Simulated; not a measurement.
# Quasiparticle gap of GaN (honeycomb bilayer)

Wanted: the fundamental gap of GaN (honeycomb bilayer) with a many-body correction, and what it costs.

Main program and level: unnamed code; PBE, then G0W0 on it, plane waves, PAW.

## (1) The structure

The cell holds 4 atoms: 2 Ga and 2 N. Cell: a = 3.211 Å, b = 3.211 Å, c = 29.400 Å, α = 90.0°, β = 90.0°, γ = 120.0°. Regions: layer 1 (GaN-hc), 2 atoms (1 Ga and 1 N); layer 2 (GaN-hc), 2 atoms (1 Ga and 1 N). Vacuum lies along c.

The structure was relaxed with PBE-D3(BJ). The runs that relaxed it are not among those shown. The Coulomb interaction is cut off across the vacuum.

## (2) Bands along the symmetry lines

Levels along a band path, at the cheap level, show where the edges lie and whether the meshes to come will hold them.

This step: DFT, PBE, plane waves, PAW; PAW set soft_1.

The input, input.yaml:

```yaml
crystal:
  lattice:
    - [3.2113904918, 0.0, 0.0]
    - [-1.6056952459, 2.7811457474, 0.0]
    - [0.0, 0.0, 29.4]
  atoms:
    - { symbol: Ga, position: [0.3333333333, 0.6666666667, 0.4485857969] }
    - { symbol: "N", position: [0.6666666667, 0.3333333333, 0.4473506236] }
    - { symbol: Ga, position: [0.0, 0.0, 0.5521986251] }
    - { symbol: "N", position: [0.3333333333, 0.6666666667, 0.5526493764] }
  periodic: [true, true, false]
kpoints:
  mp_grid: { grid: [9, 9, 1] }
  band_path:
    path:
      - [0, 0, 0]
      - [0.5, 0, 0]
      - [0.3333333333333, 0.3333333333333, 0]
      - [0, 0, 0]
    npoints: 10
hamiltonian:
  xc: pbe
  pseudopotentials: { kind: paw, paw: { folder: soft_1 } }
scf:
  occupations: { method: fermi_dirac, width: 0.02 }
  n_extra_bands: 5
output:
  eigenvalues: true
  write_density: true
  write_potential: true
  elf: true
  volumetric_format: npy
```

Run with:

```sh
dft run input.yaml --threads 4 --pin off --max-ram 17510MiB --backend cpu --events-out ev --progress --plain --runs-dir out
```

Numbers of over 12 decimals in the logs are rounded to 6 here.

What it wrote:

```text
scf.n_extra_bands = 5 over 18 filled bands (N_el = 36.0): the run solves 23 bands
Engine: dft, aarch64-unknown-linux-gnu
Pseudopotentials: kind: paw
Pseudopotential: Ga, paw, valence charge 13, recommended cutoff 420 eV (normal), soft_1/Ga.paw
Pseudopotential: N, paw, valence charge 5, recommended cutoff 420 eV (normal), soft_1/N.paw
Functional definition: PBE
  parameter kappa = 0.804
  parameter beta = 0.066725
  exchange = pbe_x(kappa = kappa, mu = beta*pi^2/3)
  correlation = pbe_c(beta = beta)
Crystal: 4 atoms, lattice volume = 262.582 Å³
Basis set: ecut = 420 eV, 5223 PW (Γ)
Bands: 23, of which v1, the nominal top of the filled ones, is band 18 counted from 1 (17 counted from 0)
Symmetry: 6 space group operations
Space group: P3m1 (ITA 156), of the structure as read, at distance tolerance 6.4e-5 Å
k-points: 12 of 81 (time reversal used)
Non-local potential: Ga, projectors of the file, l = 0: 2, l = 1: 2, l = 2: 3, l = 3: 1
Non-local potential: N, projectors of the file, l = 0: 2, l = 1: 2, l = 2: 1
PAW form: soft (Blöchl's): semilocal exchange-correlation on the pseudo side does not see the compensation charge
PAW one-centre angular grid: Ga, 590 points (default); XC on 64 Gauss nodes
PAW one-centre angular grid: N, 110 points (default); XC on 64 Gauss nodes
Initial density: superposition of atomic densities (neutral atoms: chi_scale 0, normalization atom)
Initial wavefunctions: pseudopotential atomic-orbital guess
Functional: x = pbe(κ = 0.804, μ = 0.219515), c = pbe(β = 0.066725)
SCF iter   1: F=—  HF=-8339.604780 eV  |F-HF|=—  |Δ(HF+E_count)|=         —  Δρ=7.51e-2  dr2=1.86e1  ethr=3.10e-3  ⟨swp⟩=10.8  Hψ=1835  notcnv=0
preconditioner: auto → Resta (q_TF=auto, 1.959 Å⁻¹)  ε∞=1.8  [insulator: Δε(μ)=3.787 eV  Ē_g=15.734 eV  σ=0.020 eV  W_gap=1.00  n_scr=18 (ndim 8)  ℏωp=13.7 eV  f_vac=0.742  D(μ)=0.00/eV (n_scr^D=0)  ε∞_Penn≈1.8  vacuum switching on, ρ_ref=1.8e-2 e/Å³]
SCF iter   2: F=—  HF=-8335.071002 eV  |F-HF|=—  |Δ(HF+E_count)|=    4.53e0  Δρ=3.85e-2  dr2=2.45e0  ethr=3.10e-3  ⟨swp⟩=4.5  Hψ=805  notcnv=0  defer=12
SCF iter   3: F=—  HF=-8334.471910 eV  |F-HF|=—  |Δ(HF+E_count)|=   5.99e-1  Δρ=1.19e-2  dr2=2.18e-1  ethr=3.10e-3  ⟨swp⟩=3.9  Hψ=718  notcnv=0  defer=12
SCF iter   4: F=—  HF=-8334.472234 eV  |F-HF|=—  |Δ(HF+E_count)|=   3.24e-4  Δρ=3.87e-3  dr2=2.17e-2  ethr=6.05e-4  ⟨swp⟩=4.7  Hψ=624  notcnv=0  defer=12
SCF iter   5: F=—  HF=-8334.451814 eV  |F-HF|=—  |Δ(HF+E_count)|=   2.04e-2  Δρ=8.89e-4  dr2=1.61e-3  ethr=6.03e-5  ⟨swp⟩=3.0  Hψ=689  notcnv=0  defer=12
SCF iter   6: F=—  HF=-8334.451524 eV  |F-HF|=—  |Δ(HF+E_count)|=   2.90e-4  Δρ=3.05e-4  dr2=4.95e-4  ethr=4.46e-6  ⟨swp⟩=3.8  Hψ=605  notcnv=0  defer=12
SCF iter   7: F=—  HF=-8334.451462 eV  |F-HF|=—  |Δ(HF+E_count)|=   6.22e-5  Δρ=1.37e-4  dr2=7.49e-5  ethr=1.37e-6  ⟨swp⟩=3.0  Hψ=421  notcnv=0  defer=12
SCF iter   8: F=—  HF=-8334.451403 eV  |F-HF|=—  |Δ(HF+E_count)|=   5.96e-5  Δρ=4.33e-5  dr2=5.59e-6  ethr=2.08e-7  ⟨swp⟩=2.8  Hψ=476  notcnv=0  defer=12
SCF iter   9: F=—  HF=-8334.451405 eV  |F-HF|=—  |Δ(HF+E_count)|=   2.71e-6  Δρ=2.65e-5  dr2=2.40e-6  ethr=1.55e-8  ⟨swp⟩=2.6  Hψ=442  notcnv=0  defer=12
SCF iter  10: F=—  HF=-8334.451405 eV  |F-HF|=—  |Δ(HF+E_count)|=   1.45e-7  Δρ=5.37e-6  dr2=1.11e-7  ethr=6.67e-9  ⟨swp⟩=3.1  Hψ=508  notcnv=0  defer=12
SCF iter  11: F=-8334.451405 eV  HF=-8334.451405 eV  |F-HF|=2.06e-8  |Δ(HF+E_count)|=   2.17e-8  Δρ=2.32e-6  dr2=2.41e-8  ethr=2.78e-10  ⟨swp⟩=14.1  Hψ=1485  notcnv=0
SCF 1 converged in 11 iterations: F = -8334.451405 eV  dr2 = 2.41e-8
  greatest PAW one-centre occupation: 0.996 electrons in one spin orbital (limit 2), on the Ga atom at site 2 (counted from 0), in its partial waves of l = 2
NSCF: frozen V_eff on 31 k-points
WARN: The output density's exchange-correlation potential varies sharply where the density is thin. Do not read a vacuum level from v_tot or v_xc, or from such a field of the output density. On a cell that repeats whose density bears no net charge and no dipole along the vacuum's axis use v_es (v_loc + v_h of the components); under efield.dipole_correction with no amplitude use v_es + v_field, which holds any externa [...]
SCF converged after 11 iterations
Free energy (F): -8334.451405 eV
Harris-Foulkes:  -8334.451405 eV  (|F-HF|=2.06e-8)
Internal energy: -8334.451405 eV  (E = F + TS)
E sigma→0 (E₀):  -8334.451405 eV
Fermi energy:    -4.332996 eV
--- Per-component energies (eV) ---
  E_band       = -542.573216
  E_kinetic    = 477.405701
  E_local      = -75916.343403  (includes V_loc(G=0)·N_el)
  E_nonlocal   = -111.685337
  E_hartree    = 38065.995350
  E_xc         = -242.874735
  E_vxc        = -259.152944  (∫ρ·V_xc dr)
  E_paw        = -4245.004309  (= ΣΔE_a)
  E_vpaw       = -864.784762  (= ΣTr[D̂ρ^β])
  E_aug_tail   = 0.001305  (compensation charges beyond the density's cutoff)
  E_ewald      = 33638.054023
  E_smearing   = -0.000000  (= −TS)
  E_closure    = 0.000000  (closes the sum)
  Σ components = -8334.451405   (vs F -8334.451405, Δ=0.00e0)
--- Band table (eV; the first three rows and the last of 12) ---
  k-point 0: bands = [... 14 lower, -5.9625, -5.9625, -5.4308, -5.4308, -3.4970, -2.1163 (-2.1163°), -0.6215 (-0.6328°), -0.0180, ... 1 higher]
  k-point 1: bands = [... 14 lower, -6.7155, -6.3465, -6.2098, -5.6737, -2.7200, -1.5085 (-1.5085°), -0.3470 (-0.3594°), 0.2357, ... 1 higher]
  k-point 2: bands = [... 14 lower, -7.8537, -6.7818, -6.3013, -6.2369, -1.6443, -0.7318 (-0.7318°), 0.1840 (0.1817°), 0.8065, ... 1 higher]
  k-point 11: bands = [... 14 lower, -9.9094, -9.4017, -5.8106, -5.1844, -0.8383, 0.1560, 1.5832, 2.3877, ... 1 higher]
  ° read free of the cell's end (the report's vacuum.weakly_bound_levels)
```

The job ended after 8.1 s (4 threads of Arm Neoverse N1, shared host; peak memory 0.5 GiB).

In the SCF lines HF is the Harris–Foulkes energy and dr2 the Hartree energy of the density residual, in eV; the loop may stop once dr2 is under the threshold and the program's other checks hold. Hψ counts applications of the Hamiltonian.

This step gave:

```
filled bands                    : 18
gap                             : 1.687 eV
valence top at                  : K
conduction bottom at            : Γ
least direct gap                : 1.934 eV
cell height                     : 29.4 Å
thickness between outer atoms   : 3.096 Å
ionisation potential (top face) : 4.878 eV
electron affinity (top face)    : 3.191 eV
```

The gap is indirect, with the least direct gap 0.25 eV higher.

Electronic bands along the path, in eV, zero at the top of the highest nominally filled band:

```
  point  band 15  band 16  band 17  band 18  band 19  band 20  band 21  band 22
      Γ    -0.78    -0.78    -0.25    -0.25     1.69     3.07     4.56     5.17
halfway    -2.62    -1.75    -1.21    -0.99     3.77     4.57     5.42     6.14
      M    -2.57    -2.02    -1.06    -0.26     3.80     4.63     5.47     5.87
halfway    -3.66    -3.11    -0.88    -0.13     4.14     5.22     6.26     6.62
      K    -4.72    -4.22    -0.63     0.00     4.35     5.34     6.77     7.57
halfway    -2.44    -2.33    -1.88    -0.78     4.35     4.92     5.47     6.59
      Γ    -0.78    -0.78    -0.25    -0.25     1.69     3.07     4.56     5.17
```

ELF in the ca plane at fractional y = 0.667, with atoms of Ga and N within 0.2 Å of it. It is the smooth field of the valence electrons, not physical close to the nuclei.

Ten even steps from '0' (0.00) to '9' (0.80), each cell a mean:
```
00000000000000000023567653101222221100000000
00000000000000000023567753101222221000000000
00000000000000000013445442113455543100000000
00000000000000000012222222126999985310000000
00000000000000000012210012128965997521000000
00000000000000000012210012138963997521000000
00000000000000000012221122126999986420000000
00000000000000000012344332113566653210000000
```
Columns run along c (16.0 Å, from fractional 0.18 to 0.72 of the cell), rows up along a (3.2 Å). Atoms in or near the plane, at fractional coordinates: Ga at (0.45, 0.33), N at (0.55, 0.33).

Electrostatic potential energy in the ca plane at fractional y = 0.667, with atoms of Ga and N within 0.2 Å of it. With pseudopotentials it is smooth inside the atoms' cores, unlike the true potential.

Values in eV, 5 rows by 16 columns, each cell a mean:
```
  0   0   0   0   0   0   0  -1  -4  -1  -6 -12  -3  -1   0   0
  0   0   0   0   0   0   0  -4  -8  -2  -4  -9  -2   0   0   0
  0   0   0   0   0   0  -1  -8  -4  -6  -5 -15  -1   0   0   0
  0   0   0   0   0   0  -1  -7  -1  -7  -7 -16  -1   0   0   0
  0   0   0   0   0   0   0  -7 -10  -3  -4 -10  -1   0   0   0
```
Columns run along c (16.0 Å, from fractional 0.18 to 0.72 of the cell; values clipped at the 3rd and 97th percentile), rows up along a (3.2 Å). Atoms in or near the plane, at fractional coordinates: Ga at (0.45, 0.33), N at (0.55, 0.33).

## (3) One-shot GW

Now the one-shot GW correction: screening in the RPA, then the self-energy of the levels asked for. This step takes PAW set soft_1 files.

This step: G0W0 on PBE, plane waves, PAW; PAW set soft_1.

input.yaml, the sections that differ from step 2:

```yaml
kpoints:
  mp_grid: { grid: [6, 6, 1] }
scf:
  occupations: { method: fixed }
  convergence: { dr2_threshold: 1.0e-10 }
gw:
  n_empty_bands: 387
  ecut_chi: 75.0
  qp_bands: [v2, c2]
  qp_kpoints: band_edges
  screening: { model: contour_deformation }
# crystal, hamiltonian: as in step 2
# output: removed
```

What it wrote:

```text
[...]
Crystal: 4 atoms, lattice volume = 262.582 Å³
Basis set: ecut = 420 eV, 5223 PW (Γ)
Bands: 22, of which v1, the nominal top of the filled ones, is band 18 counted from 1 (17 counted from 0)
Symmetry: 6 space group operations
[...]
k-points: 7 of 36 (time reversal used)
[...]
SCF iter   1: F=—  HF=-8339.604634 eV  |F-HF|=—  |Δ(HF+E_count)|=         —  Δρ=7.52e-2  dr2=1.87e1  ethr=3.10e-3  ⟨swp⟩=6.3  Hψ=762  notcnv=0  defer=14
[...]
SCF iter  13: F=-8334.444305 eV  HF=-8334.444305 eV  |F-HF|=9.09e-12  |Δ(HF+E_count)|=  4.55e-11  Δρ=1.95e-7  dr2=4.04e-11  ethr=1.00e-12  ⟨swp⟩=10.1  Hψ=805  notcnv=0
SCF 1 converged in 13 iterations: F = -8334.444305 eV  dr2 = 4.04e-11
[...]
NSCF: frozen V_eff on 7 k-points
G₀W₀ screening: q 1/7
[... further progress lines ...]
SCF converged after 13 iterations
Free energy (F): -8334.444305 eV
[...]
Internal energy: -8334.444305 eV  (E = F + TS)
E sigma→0 (E₀):  -8334.444305 eV
Fermi energy:    -5.179098 eV
[...]
--- Band table (eV; the first three rows and the last of 7) ---
  k-point 0: bands = [... 14 lower, -5.9569, -5.9569, -5.4241, -5.4241, -3.4935, -2.1124 (-2.1124°), -0.6206, -0.0165]
  k-point 1: bands = [... 14 lower, -7.2606, -6.5082, -6.4699, -5.9284, -2.1585, -1.0726 (-1.0727°), -0.0551, 0.5125]
  k-point 2: bands = [... 14 lower, -7.3573, -7.2142, -6.8043, -5.7677, -0.8997, -0.6285, 0.2547, 1.0388]
  k-point 6: bands = [... 14 lower, -9.9048, -9.3961, -5.8062, -5.1791, -0.8364, 0.1584, 1.5870, 2.3926]
  ° read free of the cell's end (the report's vacuum.weakly_bound_levels)
--- G₀W₀: contour deformation, 6 samples at zero and on the imaginary axis and 2 off it, 36 q-points, 387 empty bands' worth ---
  eigenvalues of the whole cell's RPA ε∞ on this k-mesh (on a slab, of 1 + 4πα/V) = 1.1625, 2.2819, 2.2819; static W/v taken at q = 0 is 0.606306
  bands read: the sum over 405 bands ends inside a degenerate multiplet in 1 slot, whose members it reads at an even weight; the widest, k=0: bands 405 to 406 (counted from 1) at 1/2 each
  gw.qp_kpoints: band_edges: 6 of 7 stored k-points solved, in 1 pass; an edge of the gap read off the rows below is read off those points alone
    valence top: of the k-points left out ik 4 came nearest to being solved in a further pass, in band 18 (counted from 1, as in the quasiparticle table): it holds the edge there only if its correction is more favourable than any solved in that band by at least 0.781 eV; those differ by 0.042 eV
    conduction bottom: of the k-points left out ik 4 came nearest to being solved in a further pass, in band 19 (counted from 1, as in the quasiparticle table): it holds the edge there only if its correction is more favourable than any solved in that band by at least 2.479 eV; those differ by 0.283 eV
    ik  band        ε_KS         Σx   Σc(E_QP)       V_xc       Z   E_QP_lin       E_QP  E_QP is
     0    17     -5.4241   -24.4335     3.0969   -20.6219  0.7478    -6.1534    -6.1388  root
     0    18     -5.4241   -24.4335     3.0969   -20.6219  0.7478    -6.1534    -6.1388  root
     0    19     -3.4935    -9.9656    -2.9830   -13.8030  0.7911    -2.6199    -2.6391  root
     0    20     -2.1124    -9.9326    -3.3058   -14.3131  0.7821    -1.0037    -1.0377  root
     1    17     -6.4699   -23.7449     3.2108   -19.7785  0.7445    -7.2424    -7.2255  root
     1    18     -5.9284   -23.7423     3.1839   -19.8169  0.7443    -6.6861    -6.6698  root
     1    19     -2.1585    -9.7858    -2.9672   -13.6411  0.7848    -1.2481    -1.2704  root
     1    20     -1.0726    -8.2528    -3.0162   -12.2306  0.7865    -0.0860    -0.1110  root
     2    17     -6.8043   -22.6034     3.3637   -18.4752  0.7362    -7.5878    -7.5688  root
     2    18     -5.7677   -20.1358     3.2570   -16.1380  0.7265    -6.5268    -6.5085  root
     2    19     -0.8997    -9.1700    -3.5874   -13.7166  0.7771     0.0888     0.0595  root
     2    20     -0.6285    -7.1436    -3.4651   -11.4383  0.7841     0.2221     0.2010  root
     3    17     -6.2369   -20.2376     3.2680   -16.1911  0.7258    -7.0365    -7.0153  root
     3    18     -5.4410   -20.5679     3.2569   -16.5839  0.7272    -6.1857    -6.1682  root
     3    19     -1.3851    -6.9722    -3.5330   -11.1887  0.7900    -0.6890    -0.7016  root
     3    20     -0.5532    -8.4449    -3.7238   -13.0802  0.7821     0.3843     0.3584  root
     5    17     -6.3480   -19.9054     3.2449   -15.8499  0.7251    -7.1785    -7.1586  root
     5    18     -5.3651   -20.8234     3.2652   -16.8586  0.7274    -6.0804    -6.0647  root
     5    19     -0.8329    -6.8254    -3.6142   -11.1770  0.7814    -0.0799    -0.0956  root
     5    20      0.0197    -7.2515    -3.6961   -11.8018  0.7765     0.8974     0.8739  root
     6    17     -5.8062   -20.9010     3.2017   -17.0007  0.7288    -6.5198    -6.5047  root
     6    18     -5.1791   -21.1117     3.3056   -17.1046  0.7269    -5.8964    -5.8806  root
     6    19     -0.8364    -5.9182    -3.8126   -10.4070  0.7844    -0.1470    -0.1603  root
     6    20      0.1584    -6.2166    -3.8579   -10.8404  0.7809     0.9424     0.9244  root
```

Elapsed: 4.4 min, on 4 threads; peak memory 3.2 GiB; 17 min of CPU time.

This step gave:

- bands summed: 405
- plane waves in the screening matrix: 365
- q-points in the mesh: 36
- G0W0 gap on the mesh: 3.242 eV
- k of the valence top: 0.3333, 0.3333, 0
- k of the conduction bottom: 0, 0, 0
- starting gap on the mesh: 1.686 eV
- Z at the valence top: 0.7269
- Z at the conduction bottom: 0.7911
- least direct G0W0 gap on the computed points: 3.500 eV

The gap on the mesh goes from 1.69 eV to 3.24 eV, a correction of +1.56 eV. Between the two edge states, bare exchange in place of the xc potential would open the gap by 7.84 eV, and correlation takes back 6.29 eV.

[end of part 1 of 2]

[Paths, hosts, dates, memory and timing lines, banners, echoed tables and standing remarks are left out of the program output.]

[Logs are printed without paths, hosts, clocks, repeated set-up lines and the standing remarks that a program may print on its own settings, such as how far it seeks lower states.]

[Runs of the session that timed out or met a known fault of the program may be left out.]

[Cells called generated may have been cut or substituted from an entry of the Crystallography Open Database or the Materials Project.]

[Hosts, paths, dates, database ids (printed as entryN), source tags and the programs' standing remarks are cut or masked in the printed files.]
